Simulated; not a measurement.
# linear Fe chain: one bond drawn out, part 5 of 5

How fast does the current decay across a gap in a linear Fe chain?

DFT RPBE, plane waves, PAW; relaxation of a chain's period (the session's first sound run).

So far, conductance of the junction (G₀): step 4 (transmission between the leads, stretch of the bond -0.2 Å) 2.42; step 5 (stretch of the bond 0.3 Å) 1.21; step 7 (stretch of the bond 0.7 Å) 1.05; step 8 (stretch of the bond 1.2 Å) 0.774.

## 12. Transmission, stretch of the bond 4.2 Å

Level of this step: DFT RPBE, plane waves, PAW; transmission of a junction in a chain.

The bond is now opened by 4.2 Å, the other bonds kept.

The cell differs from the one that the last finished run ended in (c 29.113 → 32.113 Å).

input.yaml

```yaml
crystal:
  lattice:
    - [7.5, 0.0, 0.0]
    - [0.0, 7.5, 0.0]
    - [0.0, 0.0, 32.1133894568]
  atoms:
    - { symbol: Fe, position: [0.5, 0.5, 0.0], spin: 3.05 }
    - { symbol: Fe, position: [0.5, 0.5, 0.072434453], spin: 3.05 }
    - { symbol: Fe, position: [0.5, 0.5, 0.144868905], spin: 3.05 }
    - { symbol: Fe, position: [0.5, 0.5, 0.217303358], spin: 3.05 }
    - { symbol: Fe, position: [0.5, 0.5, 0.289737811], spin: 3.05 }
    - { symbol: Fe, position: [0.5, 0.5, 0.362172263], spin: 3.05 }
    - { symbol: Fe, position: [0.5, 0.5, 0.565393284], spin: 3.05 }
    - { symbol: Fe, position: [0.5, 0.5, 0.637827737], spin: 3.05 }
    - { symbol: Fe, position: [0.5, 0.5, 0.710262189], spin: 3.05 }
    - { symbol: Fe, position: [0.5, 0.5, 0.782696642], spin: 3.05 }
    - { symbol: Fe, position: [0.5, 0.5, 0.855131095], spin: 3.05 }
    - { symbol: Fe, position: [0.5, 0.5, 0.927565547], spin: 3.05 }
magnetization:
  spin_polarized: true
kpoints:
  mp_grid: { grid: [1, 1, 4] }
scf:
  occupations: { method: fermi_dirac, width: 0.05 }
hamiltonian:
  xc: rpbe
output:
  transmission:
    e_range: [-2, 2]
    de: 0.035
    kmesh: [1, 1]
    reduced_basis: true
    leads: [[11, 0]]
  dos: { projected: true, e_range: [-4, 3] }
  write_potential: true
  write_density: true
  volumetric_format: npy
```

The run is started by

```console
$ dft run input.yaml --threads 4 --pin off --max-ram 8192MiB --backend cpu --events-out ev --progress --plain --runs-dir out
```

Numbers of over 12 decimals in the logs are rounded to 6 here.

What it wrote:

```text
Engine: dft, aarch64-unknown-linux-gnu
Pseudopotentials: kind: paw
Pseudopotential: Fe, paw, valence charge 16, recommended cutoff 420 eV (normal), Fe.paw
Functional definition: RPBE
  parameter kappa = 0.804
  parameter beta = 0.066725
  exchange = rpbe_x(kappa = kappa, mu = beta*pi^2/3)
  correlation = pbe_c(beta = beta)
Crystal: 12 atoms, lattice volume = 1806.378 Å³
Basis set: ecut = 420 eV, 35427 PW (Γ)
Bands: 138, of which v1, the nominal top of the filled ones, is band 96 counted from 1 (95 counted from 0)
Symmetry: 16 space group operations
Space group: P4/mmm (ITA 123), of the structure as read, at distance tolerance 1.2e-4 Å
Magnetic group: BNS 123.339 (UNI 999), of the structure as read, at distance tolerance 1.2e-4 Å
k-points: 3 of 4
Non-local potential: Fe, projectors of the file, l = 0: 3, l = 1: 2, l = 2: 3, l = 3: 1
PAW form: soft (Blöchl's): semilocal exchange-correlation on the pseudo side does not see the compensation charge
PAW frozen core: Fe, regenerated for the run's functional, and the local potential with it (the file was generated under x = pbe(κ = 0.804, μ = 0.219515), c = pbe(β = 0.066725))
PAW one-centre angular grid: Fe, 590 points (default); XC on 64 Gauss nodes
Initial density: superposition of atomic densities (neutral atoms: chi_scale 0, normalization atom)
Starting moments: Σ|m| = 36.6 μB on 12 of 12 sites
Initial wavefunctions: pseudopotential atomic-orbital guess
Functional: x = rpbe, c = pbe(β = 0.066725)
SCF iter   1: F=—  HF=-53779.639921 eV  |F-HF|=—  |Δ(HF+E_count)|=         —  Δρ=2.86e-2 (↑2.86e-2 ↓1.88e-2)  dr2=2.21e1  dr2_m=6.13e0  M=41.756 μB ∫|m|=41.907 μB  β_m=0.30  ethr=3.10e-3  ⟨swp⟩=7.5  Hψ=3722  notcnv=0  defer=10
Mixer restart at iter 1: flushing history
preconditioner: auto → none  [metal: Δε(μ)=0.010 eV  Ē_g=4.043 eV  σ=0.050 eV  W_gap=0.05  n_scr=190 (ndim 8)  ℏωp=8.6 eV  f_vac=0.690  D(μ)=53.08/eV (n_scr^D=362)  sad-step TF]
SCF iter   2: F=—  HF=-53784.342535 eV  |F-HF|=—  |Δ(HF+E_count)|=    4.70e0  Δρ=1.61e-2 (↑1.41e-2 ↓1.61e-2)  dr2=8.69e0  dr2_m=2.78e0  M=41.805 μB ∫|m|=42.025 μB  β_m=0.49  ethr=3.10e-3  ⟨swp⟩=3.0  Hψ=1457  notcnv=0  defer=96
SCF iter   3: F=—  HF=-53787.719556 eV  |F-HF|=—  |Δ(HF+E_count)|=    3.38e0  Δρ=1.28e-2 (↑6.50e-3 ↓1.28e-2)  dr2=3.09e1  dr2_m=7.90e-1  M=40.841 μB ∫|m|=41.381 μB  β_m=0.42  ethr=3.10e-3  ⟨swp⟩=3.3  Hψ=1397  notcnv=0  defer=100  recentre
SCF iter   4: F=—  HF=-53794.163760 eV  |F-HF|=—  |Δ(HF+E_count)|=    6.44e0  Δρ=4.28e-2 (↑5.54e-3 ↓4.28e-2)  dr2=3.87e2  dr2_m=6.72e0  M=39.746 μB ∫|m|=40.924 μB  β_m=0.24  ethr=3.10e-3  ⟨swp⟩=4.2  Hψ=1295  notcnv=0  defer=84
[...]
SCF iter  40: F=—  HF=-53787.948217 eV  |F-HF|=—  |Δ(HF+E_count)|=   2.20e-9  Δρ=4.64e-7 (↑2.17e-7 ↓4.64e-7)  dr2=1.43e-8  dr2_m=5.47e-10  M=40.128 μB ∫|m|=41.029 μB  β_m=0.23  ethr=7.20e-12  ⟨swp⟩=2.0  Hψ=1170  notcnv=0  defer=86
SCF iter  41: F=-53787.948217 eV  HF=-53787.948217 eV  |F-HF|=7.39e-9  |Δ(HF+E_count)|=   1.25e-9  Δρ=5.35e-7 (↑8.09e-8 ↓5.35e-7)  dr2=8.38e-9  dr2_m=1.24e-9  M=40.128 μB ∫|m|=41.029 μB  ethr=7.20e-12  ⟨swp⟩=12.3  Hψ=3681  notcnv=0
SCF 1 converged in 41 iterations: F = -53787.948217 eV  dr2 = 8.38e-9
[...]
transmission: 80 of 480 steps passed
transmission: 120 of 480 steps passed
WARN: the run was ended behind the SCF: a stop after 120 completed steps of the transmission. The result of record stands; what else was asked for is given out only as far as it was finished by then, or is formed of that. The run will not end as completed
SCF converged after 41 iterations
Magnetization: 40.1281 μB (116.0641 up, 75.9359 down)
Absolute magnetization: 41.0306 μB (∫|ρ↑−ρ↓|, with the PAW one-centre terms)
Spin contamination: 0.3845 ħ² per cell (⟨S²⟩ above its minimum at these occupations)
Per-site moments (μB) at R_I (Å): [(3.019463, 0.959523), (2.983324, 0.959523), (3.032425, 0.959523), (2.983274, 0.959523), (2.996528, 0.959523), (3.121117, 0.959523), (3.121117, 0.959523), (2.996528, 0.959523), (2.983274, 0.959523), (3.032425, 0.959523), (2.983324, 0.959523), (3.019463, 0.959523)]
Free energy (F): -53787.948217 eV
Harris-Foulkes:  -53787.948217 eV  (|F-HF|=7.39e-9)
Internal energy: -53787.726752 eV  (E = F + TS)
E sigma→0 (E₀):  -53787.837485 eV
Entropy (-TS):   -0.221465 eV (-18.455 meV/atom)
Fermi energy:    -1.897838 eV
--- Per-component energies (eV) ---
  E_band       = -6494.965896
  E_kinetic    = 4137.330682
  E_local      = -72546.549497  (includes V_loc(G=0)·N_el)
  E_nonlocal   = 2752.885822
  E_hartree    = 32319.621552
  E_xc         = -1354.404197
  E_vxc        = -1731.968655  (∫ρ·V_xc dr)
  E_paw        = -16548.952861  (= ΣΔE_a)
  E_vpaw       = -3745.914988  (= ΣTr[D̂ρ^β])
  E_aug_tail   = 0.010164  (compensation charges beyond the density's cutoff)
  E_ewald      = -2547.090990
  E_core_change = -0.577427  (= ΣΔE_core)
  E_smearing   = -0.221465  (= −TS)
  E_closure    = 0.000000  (closes the sum)
  Σ components = -53787.948217   (vs F -53787.948217, Δ=0.00e0)
--- Band table (eV; the first three rows and the last of 6) ---
  k-point 0 ↑: bands = [... 92 lower, -4.4341, -4.2718, -4.2718, -4.2591, -4.1604, -4.0979, -4.0979, -4.0187, ... 38 higher]
  k-point 1 ↑: bands = [... 92 lower, -4.4345, -4.2715, -4.2715, -4.2580, -4.1615, -4.0981, -4.0981, -4.0197, ... 38 higher]
  k-point 2 ↑: bands = [... 92 lower, -4.4349, -4.2713, -4.2713, -4.2569, -4.1627, -4.0984, -4.0984, -4.0207, ... 38 higher]
  k-point 2 ↓: bands = [... 92 lower, -1.3768, -1.3232, -1.3100, -1.2996, -1.2996, -1.2956, -1.1945, -1.1412, ... 38 higher]
Error: SIGTERM received: cancelled by the caller after 120 completed steps of the transmission, in an analysis behind the self-consistent cycle: that cycle's result was reported, and what else the deck asks for behind it is given out only as far as it was finished by then, or is formed of that: a resume of the run directory makes the rest
Name the folder of runs with --runs-dir
```

Elapsed: 2.5 min, on 4 threads of Arm Neoverse V1, shared host; peak memory 4.5 GiB.

The run was cut off at the time limit after its SCF cycle had converged; no result of it is taken.

The program's message: “Error: SIGTERM received: cancelled by the caller after 120 completed steps of the transmission, in an analysis behind the self-consistent cycle: that cycle's result was reported, and what else the dec …”

## 13. Summary of results

```
conductance, bond stretched by -0.2 Å : 2.42 G₀
conductance, bond stretched by 0.3 Å  : 1.21 G₀
conductance, bond stretched by 0.7 Å  : 1.05 G₀
conductance, bond stretched by 1.2 Å  : 0.774 G₀
```

**Reading.** The conductance falls from 2.42 G₀ to 0.774 G₀ as the bond goes from -0.2 to 1.2 Å of stretch. The other bonds were kept at the relaxed length, so the jump to contact of a real chain is absent. Transport is coherent and elastic here: the atoms are frozen, so scattering by vibrations plays no part. In 1 junction run the lead taken from the cell conducts 2.61 G₀ against 3.00 G₀ for the perfect chain's own run, a sign of another magnetic state or a shifted level there. No search over magnetic orders was made; another may lie lower. One term of the program's error estimate for a conductance, of a junction or of the perfect wire, reaches 16 % in this session. For the perfect chain only parallel moments were started; its antiparallel and spiral orders were not tested. The lead's cell of one atom keeps the chain straight and evenly spaced; a zigzag or dimerised form may lie lower.

[Logs are printed without paths, hosts, clocks, repeated set-up lines and the standing remarks that a program may print on its own settings, such as how far it seeks lower states.]

[Hosts, paths, dates, database ids (printed as entryN), source tags and the programs' standing remarks are cut or masked in the printed files.]
